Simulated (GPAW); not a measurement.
# Core-hole calculation of the Ru L₃ edge in Al2Ru (I4/mmm)

Aim: the near-edge shape at the Ru L₃ edge of Al2Ru (I4/mmm), and what the core hole does to it.

Main program and level: GPAW 26.7.0; X-ray absorption from dipole matrix elements to empty bands, plane-wave PAW LDA.

## 1. The starting structure

It takes space group I4/mmm (No. 139, tetragonal). The conventional cell has a = 3.121 Å, b = 3.121 Å, c = 8.444 Å, α = 90.00°, β = 90.00°, γ = 90.00°. Nearest to Ru lie 10 Al at 2.58 to 2.88 Å. Nearest to Al lie 5 Ru at 2.58 to 2.88 Å and 5 Al at 2.69 Å. Farther neighbours are not listed.

## 2. Ground state of the crystal

The ground state comes first: it tells whether the system has a gap, which decides how the excited electron is treated.

scf.py reads:

```python
import numpy as np
from ase import Atoms
from ase.parallel import parprint, paropen
from gpaw import GPAW, PW, FermiDirac, Mixer, MixerDif, setup_paths
from gpaw.test import gen
setup_paths.insert(0, '.')
gen('Ru', name='nch2p', xcname='LDA', corehole=(2, 1, 0), write_xml=True)
from gpaw.mpi import world
world.barrier()

atoms = Atoms('RuAl2',
    cell=[[-1.56042162, 1.56042162, 4.22180559],
     [1.56042162, -1.56042162, 4.22180559],
     [1.56042162, 1.56042162, -4.22180559]],
    scaled_positions=[[0, 0, 0],
     [0.34079781, 0.34079781, 0],
     [0.65920219, 0.65920219, 0]],
    pbc=True)
atoms.calc = calc = GPAW(legacy_gpaw=True, mode=PW(430), xc='LDA', setups={0: 'nch2p'},
    kpts={'size': (11, 11, 11), 'gamma': True}, occupations=FermiDirac(0.05),
    charge=0, mixer=Mixer(0.1, 5, 50), maxiter=150,
    convergence={'density': 0.0001}, txt='scf.txt')
energy = atoms.get_potential_energy() + calc.get_reference_energy()
ef = calc.get_fermi_level()
out = dict(energy=energy, fermi=ef, forces=atoms.get_forces().tolist())
parprint(f'all-electron energy {energy:.4f} eV, Fermi level {ef:.4f} eV')
ev = np.array([[calc.get_eigenvalues(k, s) for k in range(len(calc.get_ibz_k_points()))] for s in range(calc.get_number_of_spins())])
out['homo'], out['lumo'], out['counts'] = ev[ev < ef].max(), ev[ev > ef].min(), sorted(set((ev < ef).sum((0, 2)).tolist()))
out['filled'] = (ev[:, 0] < ef).sum(1).tolist()
import json
with paropen('out.json', 'w') as f:
    json.dump(out, f)
```

The run is started by

```sh
OMP_NUM_THREADS=1 mpirun -n 4 gpaw python scf.py
```

Numbers of over 12 decimals in the logs are rounded to 6 here.

What it wrote:

```text
Input parameters:
  convergence: {density: 0.0001}
  kpts: {gamma: True,
         size: (11, 11, 11)}
  maxiter: 150
  mixer: {backend: pulay,
          beta: 0.1,
          method: separate,
          nmaxold: 5,
          weight: 50}
  mode: {ecut: 430.0,
         name: pw}
  occupations: {fixmagmom: False,
                name: fermi-dirac,
                width: 0.05}
  setups: {0: nch2p}

Initialize ...

[... PAW data sets ...]

Reference energy: -136280.257570  # eV

Spin-paired calculation

[... convergence settings ...]
Symmetries present (total): 16
  [... symmetry matrices ...]

1331 k-points: 11 x 11 x 11 Monkhorst-Pack grid
126 k-points in the irreducible part of the Brillouin zone
       k-points in crystal coordinates                weights
   0:     0.00000000    0.00000000    0.00000000          1/1331
   1:     0.09090909   -0.09090909    0.00000000          4/1331
   2:     0.09090909   -0.09090909    0.09090909          4/1331
   3:     0.09090909    0.00000000    0.00000000          8/1331
   4:     0.09090909    0.09090909   -0.09090909          2/1331
   5:     0.18181818   -0.18181818    0.00000000          4/1331
   6:     0.18181818   -0.18181818    0.09090909          8/1331
   7:     0.18181818   -0.18181818    0.18181818          4/1331
   8:     0.18181818   -0.09090909    0.00000000         16/1331
   9:     0.18181818   -0.09090909    0.09090909          8/1331
          ...
 125:     0.45454545    0.45454545    0.45454545          8/1331

Wave functions: Plane wave expansion
  Cutoff energy: 430.000 eV
  Number of coefficients (min, max): 803, 862
  Pulay-stress correction: 0.000000 eV/Ang^3 (de/decut=0.000000)
  Using FFTW library
  Wavefunction extrapolation:
    Improved wavefunction reuse through dual PAW basis

Occupation numbers: Fermi-Dirac:
  width: 0.0500  # eV

Eigensolver
   Davidson(niter=2)

Densities:
  Coarse grid: 24*24*24 grid
  Fine grid: 48*48*48 grid
  Total Charge: 0.000000

Density mixing:
  Method: separate
  Backend: pulay
  Linear mixing parameter: 0.1
  old densities: 5
  Width of damping distribution: 1.1
  Damping of long wavelength oscillations: 50

[... Hamiltonian set-up ...]
Number of atoms: 3
Number of atomic orbitals: 21
Number of bands in calculation: 18
Number of valence electrons: 22
Bands to converge: occupied

... initialized

Initializing position-dependent things.

Density initialized from atomic densities
Creating initial wave functions:
  18 bands from LCAO basis set

       Al

       Al

       Ru

Atomic positions and initial magnetic moments

Positions:
   0 Ru     0.000000    0.000000    0.000000    ( 0.0000,  0.0000,  0.0000)
   1 Al    -0.000000    0.000000    2.877564    ( 0.0000,  0.0000,  0.0000)
   2 Al     0.000000   -0.000000    5.566047    ( 0.0000,  0.0000,  0.0000)

Unit cell:
           periodic     x           y           z      points  spacing
  1. axis:    yes   -1.560422    1.560422    4.221806    24     0.1220
  2. axis:    yes    1.560422   -1.560422    4.221806    24     0.1220
  3. axis:    yes    1.560422    1.560422   -4.221806    24     0.0919

  Lengths:   4.763767   4.763767   4.763767
  Angles:  141.758456 141.758456  55.192812

Effective grid spacing dv^(1/3) = 0.1438

iter:   1   -22.347479
iter:   2   -21.721240   -1.74  -1.11
iter:   3   -21.356880   -1.53  -1.18
iter:   4   -21.434825   -1.95  -1.33
iter:   5   -21.383970   -1.38  -1.40
iter:   6   -21.246012   -2.34  -1.70
iter:   7   -21.238914   -3.05  -2.21
iter:   8   -21.238827c  -4.51  -2.85
iter:   9   -21.238657c  -4.58  -2.90
iter:  10   -21.238631c  -5.56  -3.35
iter:  11   -21.238631c  -7.31  -4.02c
iter:  12   -21.238629c  -7.69c -4.08c

Converged after 12 iterations.

Dipole moment: (0.000000, -0.000000, -0.000000) |e|*Ang

Energy contributions relative to reference atoms: (reference = -136280.257570)

Kinetic:        +11.356322
Potential:       -9.191641
External:        +0.000000
XC:             -23.185801
Entropy (-ST):   -0.002425
Local:           -0.216297
SIC:             +0.000000
--------------------------
Free energy:    -21.239841
Extrapolated:   -21.238629

Showing only first 2 kpts
 Kpt  Band  Eigenvalues  Occupancy
  0     9      7.92069    2.00000
  0    10      8.96517    2.00000
  0    11     12.25975    0.00000
  0    12     15.98038    0.00000

  1     9      8.61625    2.00000
  1    10      8.96954    2.00000
  1    11     12.21426    0.00000
  1    12     13.82951    0.00000

Fermi level: 9.86531

No gap
No difference between direct/indirect transitions

Forces in eV/Ang:
  0 Ru    0.00000   -0.00000    0.00000
  1 Al    0.00000    0.00000    0.11232
  2 Al    0.00000    0.00000   -0.11232
Scalar-relativistic atomic LDA calculation for Ru (Ruthenium, Z=44)
Core hole in 2p state (2p occupation: 6.0)
750 radial gridpoints.
|------------------------------------------------|
|------------------------------------------------|
[... the atom generator's iteration count ...]

Energy contributions:
-------------------------
Kinetic:    +4674.876294
XC:          -128.825660
Potential:  -9070.752715
-------------------------
Total:      -4524.702080

state      eigenvalue         ekin         rmax
-----------------------------------------------
1s^2.0 :  -804.433483  1020.166156        0.022
2s^2.0 :  -115.720814   207.969246        0.123
2p^6.0 :  -103.782336   199.798902        0.098
3s^2.0 :   -20.358869    56.049526        0.362
3p^6.0 :   -16.424550    52.021510        0.355
3d^10.0:   -10.050836    46.389865        0.301
4s^2.0 :    -2.807098    13.440031        0.913
4p^6.0 :    -1.710171    10.966694        0.981
4d^7.0 :    -0.198508     5.388743        1.215
5s^1.0 :    -0.165642     1.283890        2.718
5p^0.0 :    -0.037961     0.524489        3.837
-----------------------------------------------
(units: Bohr and Hartree)

Generating PAW setup
Kinetic energy of the core from tauc = 4641.861885657562
Cutoffs:
rc(s)=2.420
rc(p)=2.430
rc(d)=2.370
rc(vbar)=2.420
rc(comp)=2.330
rc(nct)=2.430

Kinetic energy of the core states: 4543.190974
Charge: 0.0
Core electrons: 28.0
Valence electrons: 16.0
Pseudo-core charge: 0.000090
Shape function alpha=1.842
Pseudo-electron charge 6.840372
state    eigenvalue         norm
--------------------------------
4s(2) :    -2.807098     0.265815
5s(1) :    -0.165642     1.006927
4p(6) :    -1.710171     0.232766
5p(0) :    -0.037961     0.989362
4d(7) :    -0.198508     0.557875
*d    :     0.801492
--------------------------------

Diagonalizing with gridspacing h=0.050

state   all-electron     PAW
-------------------------------
4s:      -2.807098    -2.807664
4p:      -1.710171    -1.710635
4d:      -0.198508    -0.199753
*f:                    0.068975
-------------------------------
all-electron energy -136301.4962 eV, Fermi level 9.8653 eV
```

Run time: 20 s. Hardware: 4 MPI ranks of Arm Neoverse V1, shared host; peak memory 0.19 GiB.

The mesh shows no gap, so the system is treated as a metal and the core electron is put at the Fermi level (neutral cell).

## 3. Spectrum without a core hole, Ru atom 1

Without a hole the spectrum is the empty density of states of the right symmetry on the absorber, weighted by matrix elements. It needs only the small cell and serves as the baseline. The data set with a hole of occupation 0 only carries the core orbital.

The absorber has 8 Al at 2.58 Å, 2 Al at 2.88 Å and 4 Ru at 3.12 Å (14-fold, site symmetry 4/mmm).

xas.py reads:

```python
import numpy as np
from ase import Atoms
from ase.parallel import parprint, paropen
from gpaw import GPAW, PW, FermiDirac, Mixer, MixerDif, setup_paths
from gpaw.test import gen
setup_paths.insert(0, '.')
gen('Ru', name='nch2p', xcname='LDA', corehole=(2, 1, 0), write_xml=True)
from gpaw.mpi import world
world.barrier()

atoms = Atoms('RuAl2',
    cell=[[-1.56042162, 1.56042162, 4.22180559],
     [1.56042162, -1.56042162, 4.22180559],
     [1.56042162, 1.56042162, -4.22180559]],
    scaled_positions=[[0, 0, 0],
     [0.34079781, 0.34079781, 0],
     [0.65920219, 0.65920219, 0]],
    pbc=True)
atoms.calc = calc = GPAW(legacy_gpaw=True, mode=PW(430), xc='LDA', setups={0: 'nch2p'},
    kpts={'size': (15, 15, 15), 'gamma': True}, occupations=FermiDirac(0.1),
    charge=0, mixer=Mixer(0.1, 5, 50), maxiter=150,
    convergence={'density': 0.0001}, txt='scf.txt')
energy = atoms.get_potential_energy() + calc.get_reference_energy()
ef = calc.get_fermi_level()
out = dict(energy=energy, fermi=ef, forces=atoms.get_forces().tolist())
parprint(f'all-electron energy {energy:.4f} eV, Fermi level {ef:.4f} eV')
ev = np.array([[calc.get_eigenvalues(k, s) for k in range(len(calc.get_ibz_k_points()))] for s in range(calc.get_number_of_spins())])
out['homo'], out['lumo'], out['counts'] = ev[ev < ef].max(), ev[ev > ef].min(), sorted(set((ev < ef).sum((0, 2)).tolist()))
out['filled'] = (ev[:, 0] < ef).sum(1).tolist()

from ase.units import Ha
from gpaw.xas import dipole_matrix_elements
nb = int(calc.get_number_of_electrons() / 2) + 33
top = nb
nscf = calc.fixed_density(kpts={'size': (8, 8, 8), 'gamma': True},
    convergence={'eigenstates': 1.0}, txt='nscf.txt')
nscf.diagonalize_full_hamiltonian(nbands=nb)
cell = atoms.cell.array
ops = [cell.T @ U.T @ np.linalg.inv(cell.T) for U in nscf.wfs.kd.symmetry.op_scc]
E = np.arange(-25, 34, 0.1)
fwhm = np.interp(E, [4, 25], [2, 3.5])
Y, X, zero, highest = 0, 0, 1e9, 1e9
for spin in range(nscf.get_number_of_spins()):
    wfs = nscf.wfs
    A = dipole_matrix_elements(wfs.setups[0])
    eps = np.zeros((wfs.kd.nibzkpts, nb))
    d = np.zeros((3, A.shape[1], wfs.kd.nibzkpts, nb), complex)
    for kpt in wfs.kpt_u:
        if kpt.s == spin and 0 in kpt.P_ani:
            eps[kpt.k] = kpt.eps_n * Ha
            d[:, :, kpt.k] = (kpt.weight * wfs.nspins / 2) ** 0.5 * np.inner(A, kpt.P_ani[0])
    world.sum(eps)
    world.sum(d)
    T = np.einsum('amkn,bmkn->abkn', d, d.conj()).real
    T = sum(np.einsum('ai,ijkn,bj->abkn', R, T, R) for R in ops) / len(ops)
    empty = eps > ef
    zero, highest = min(zero, eps[empty].min()), min(highest, eps[:, top - 1].min())
    lines = [(eps, T, empty)] if spin == 0 else lines + [(eps, T, empty)]
for eps, T, empty in lines:
    f = np.einsum('aakn->akn', T).reshape(3, -1)
    x = eps.ravel() - zero
    w = np.interp(x, E, fwhm) / 2.35482
    g = np.exp(-0.5 * ((E[:, None] - x) / w) ** 2) / (w * (2 * np.pi) ** 0.5)
    Y = Y + (f * empty.ravel()) @ g.T
    X = X + (f * ~empty.ravel()) @ g.T
out.update(E=E.round(2).tolist(), xas=Y.tolist(), xes=X.tolist(), zero=zero, valid=highest - zero, nk=len(eps), nb=nb)
for i in range(0, len(E), 10):
    parprint(f'{E[i]:7.2f}', *(f'{v:10.3e}' for v in Y[:, i]))
import json
with paropen('out.json', 'w') as f:
    json.dump(out, f)
```

The run is started by

```sh
OMP_NUM_THREADS=1 mpirun -n 4 gpaw python xas.py
```

What it wrote:

```text
Input parameters:
  convergence: {density: 0.0001}
  kpts: {gamma: True,
         size: (15, 15, 15)}
  maxiter: 150
  mixer: {backend: pulay,
          beta: 0.1,
          method: separate,
          nmaxold: 5,
          weight: 50}
  mode: {ecut: 430.0,
         name: pw}
  occupations: {fixmagmom: False,
                name: fermi-dirac,
                width: 0.1}
  setups: {0: nch2p}

Initialize ...

[...]
*d    :     0.801492
--------------------------------

Diagonalizing with gridspacing h=0.050

state   all-electron     PAW
-------------------------------
4s:      -2.807098    -2.807664
4p:      -1.710171    -1.710635
4d:      -0.198508    -0.199753
*f:                    0.068975
-------------------------------
all-electron energy -136301.4946 eV, Fermi level 9.8205 eV
[...]
32.00  5.750e-06  5.750e-06  6.955e-06
  33.00  5.857e-06  5.857e-06  7.118e-06
[key lines of the parts left out:]
Converged after 12 iterations.
Dipole moment: (0.000000, -0.000000, -0.000000) |e|*Ang
Free energy:    -21.244523
Fermi level: 9.82050
```

It took 66 s on 4 MPI ranks; peak memory 0.31 GiB.

The Ru L₃ spectrum, Ru atom 1, no core hole (energy from the lowest empty level; intensity scaled to a mean of 1 over the first 20 eV; polarised curves are means over the symmetry-equivalent atoms):

```
E (eV)  isotropic  ε ⊥ c  ε ∥ c
  -2.0       0.03   0.03   0.02
  -1.0       0.38   0.44   0.24
   0.0       1.48   1.67   1.09
   1.0       2.04   2.12   1.87
   2.0       1.88   1.71   2.22
   3.0       1.94   1.78   2.27
   4.0       1.63   1.57   1.75
   5.0       1.21   1.23   1.18
   6.0       1.02   1.10   0.88
   7.0       0.88   0.97   0.70
   8.0       0.82   0.88   0.72
   9.0       0.93   0.91   0.97
  10.0       0.96   0.90   1.08
  11.0       0.84   0.80   0.91
  12.0       0.74   0.73   0.76
  13.0       0.69   0.70   0.68
  14.0       0.65   0.67   0.61
  15.0       0.58   0.61   0.53
  16.0       0.52   0.55   0.48
  17.0       0.50   0.51   0.47
  18.0       0.51   0.52   0.50
  19.0       0.54   0.54   0.54
  20.0       0.55   0.55   0.56
  21.0       0.54   0.53   0.56
  22.0       0.52   0.51   0.54
  23.0       0.50   0.50   0.51
  24.0       0.49   0.49   0.47
  25.0       0.46   0.48   0.43
  26.0       0.44   0.45   0.40
  27.0       0.42   0.42   0.40
  28.0       0.42   0.41   0.43
  29.0       0.43   0.41   0.47
  30.0       0.47   0.44   0.53
  31.0       0.52   0.48   0.58
  32.0       0.57   0.53   0.64
```

Main maxima below 30 eV (height): 1.0 eV (2.04), 2.8 eV (1.94), 9.6 eV (0.97) and 20.0 eV (0.55). At an L edge the dipole rule selects empty d (and weakly s) states on the absorber, and the strong line at the onset measures the empty part of its d band.

The same matrix elements for filled bands give the Ru L₃ emission of Ru atom 1 (ground-state approximation; energy from the lowest empty level, largest value 1):

```
E (eV)  emission
-24.00      0.00
-23.25      0.00
-22.50      0.00
-21.75      0.00
-21.00      0.00
-20.25      0.00
-19.50      0.00
-18.75      0.00
-18.00      0.00
-17.25      0.00
-16.50      0.00
-15.75      0.00
-15.00      0.00
-14.25      0.00
-13.50      0.00
-12.75      0.00
-12.00      0.00
-11.25      0.00
-10.50      0.00
 -9.75      0.00
 -9.00      0.01
 -8.25      0.01
 -7.50      0.03
 -6.75      0.07
 -6.00      0.12
 -5.25      0.20
 -4.50      0.34
 -3.75      0.58
 -3.00      0.87
 -2.25      1.00
 -1.50      0.81
 -0.75      0.43
  0.00      0.14
  0.75      0.03
  1.50      0.00
  2.25      0.00
  3.00      0.00
```

Emission maxima: -2.2 eV (1.00).

## 4. Supercell without a hole, the energy reference

The photon energy needs a difference of total energies, so the cell and mesh of the coming hole run are first run without a hole.

scf.py, as its differences from that of step 2:

```diff
@@ -10,12 +10,36 @@
 
-atoms = Atoms('RuAl2',
-    cell=[[-1.56042162, 1.56042162, 4.22180559],
-     [1.56042162, -1.56042162, 4.22180559],
-     [1.56042162, 1.56042162, -4.22180559]],
+atoms = Atoms('Ru9Al18',
+    cell=[[4.68126486, -4.68126486, -4.22180559],
+     [4.68126486, 4.68126486, 4.22180559],
+     [4.68126486, -4.68126486, 4.22180559]],
     scaled_positions=[[0, 0, 0],
-     [0.34079781, 0.34079781, 0],
-     [0.65920219, 0.65920219, 0]],
+     [0.33333333, 0, 0.33333333],
+     [0.33333333, 0.33333333, 0],
+     [0, 0.33333333, 0.66666667],
+     [0.66666667, 0, 0.66666667],
+     [0.66666667, 0.33333333, 0.33333333],
+     [0.66666667, 0.66666667, 0],
+     [0.33333333, 0.66666667, 0.66666667],
+     [0, 0.66666667, 0.33333333],
+     [0.65920219, 0, 0.34079781],
+     [0.99253552, 0, 0.67413114],
+     [0.99253552, 0.33333333, 0.34079781],
+     [0.65920219, 0.33333333, 0.00746448],
+     [0.32586886, 0, 0.00746448],
+     [0.32586886, 0.33333333, 0.67413114],
+     [0.32586886, 0.66666667, 0.34079781],
+     [0.99253552, 0.66666667, 0.00746448],
+     [0.65920219, 0.66666667, 0.67413114],
+     [0.34079781, 0, 0.65920219],
+     [0.67413114, 0, 0.99253552],
+     [0.67413114, 0.33333333, 0.65920219],
+     [0.34079781, 0.33333333, 0.32586886],
+     [0.00746448, 0, 0.32586886],
+     [0.00746448, 0.33333333, 0.99253552],
+     [0.00746448, 0.66666667, 0.65920219],
+     [0.67413114, 0.66666667, 0.32586886],
+     [0.34079781, 0.66666667, 0.99253552]],
     pbc=True)
 atoms.calc = calc = GPAW(legacy_gpaw=True, mode=PW(430), xc='LDA', setups={0: 'nch2p'},
-    kpts={'size': (11, 11, 11), 'gamma': True}, occupations=FermiDirac(0.05),
+    kpts={'size': (3, 3, 3), 'gamma': True}, occupations=FermiDirac(0.1),
     charge=0, mixer=Mixer(0.1, 5, 50), maxiter=150,
```

The run is started by

```sh
OMP_NUM_THREADS=1 mpirun -n 4 gpaw python scf.py
```

What it wrote:

```text
Input parameters:
  convergence: {density: 0.0001}
  kpts: {gamma: True,
         size: (3, 3, 3)}
  maxiter: 150
  mixer: {backend: pulay,
          beta: 0.1,
          method: separate,
          nmaxold: 5,
          weight: 50}
  mode: {ecut: 430.0,
         name: pw}
  occupations: {fixmagmom: False,
                name: fermi-dirac,
                width: 0.1}
  setups: {0: nch2p}

Initialize ...

[...]
5s(1) :    -0.165642     1.006927
4p(6) :    -1.710171     0.232766
5p(0) :    -0.037961     0.989362
4d(7) :    -0.198508     0.557875
*d    :     0.801492
--------------------------------

Diagonalizing with gridspacing h=0.050

state   all-electron     PAW
-------------------------------
4s:      -2.807098    -2.807664
4p:      -1.710171    -1.710635
4d:      -0.198508    -0.199753
*f:                    0.068975
-------------------------------
all-electron energy -1226713.5082 eV, Fermi level 9.8607 eV
[key lines of the parts left out:]
Converged after 18 iterations.
Dipole moment: (0.000000, -0.000000, -0.000000) |e|*Ang
Free energy:   -191.254807
Fermi level: 9.86070
```

Wall time 83 s (4 MPI ranks); peak memory 0.35 GiB; 5.5 min of CPU time.

Reference energy: -1226713.508 eV with the cores included.

[end of part 1 of 3]

[Banner, clock and machine lines of the logs are left out without a mark of their own.]

[Logs are printed without paths, hosts, clocks, repeated set-up lines and the standing remarks that a program may print on its own settings, such as how far it seeks lower states.]

[Hosts, paths, dates, database ids (printed as entryN), source tags and the programs' standing remarks are cut or masked in the printed files.]

[Lists of maxima count a maximum above −3 eV only where it reaches 4 % of the highest in the window and stands out from its surroundings by 2 % of it (1.5 % where it reaches 55 %); shoulders and weaker maxima are passed over, and of the rest the first, up to two pre-edge ones and the few strongest are named.]
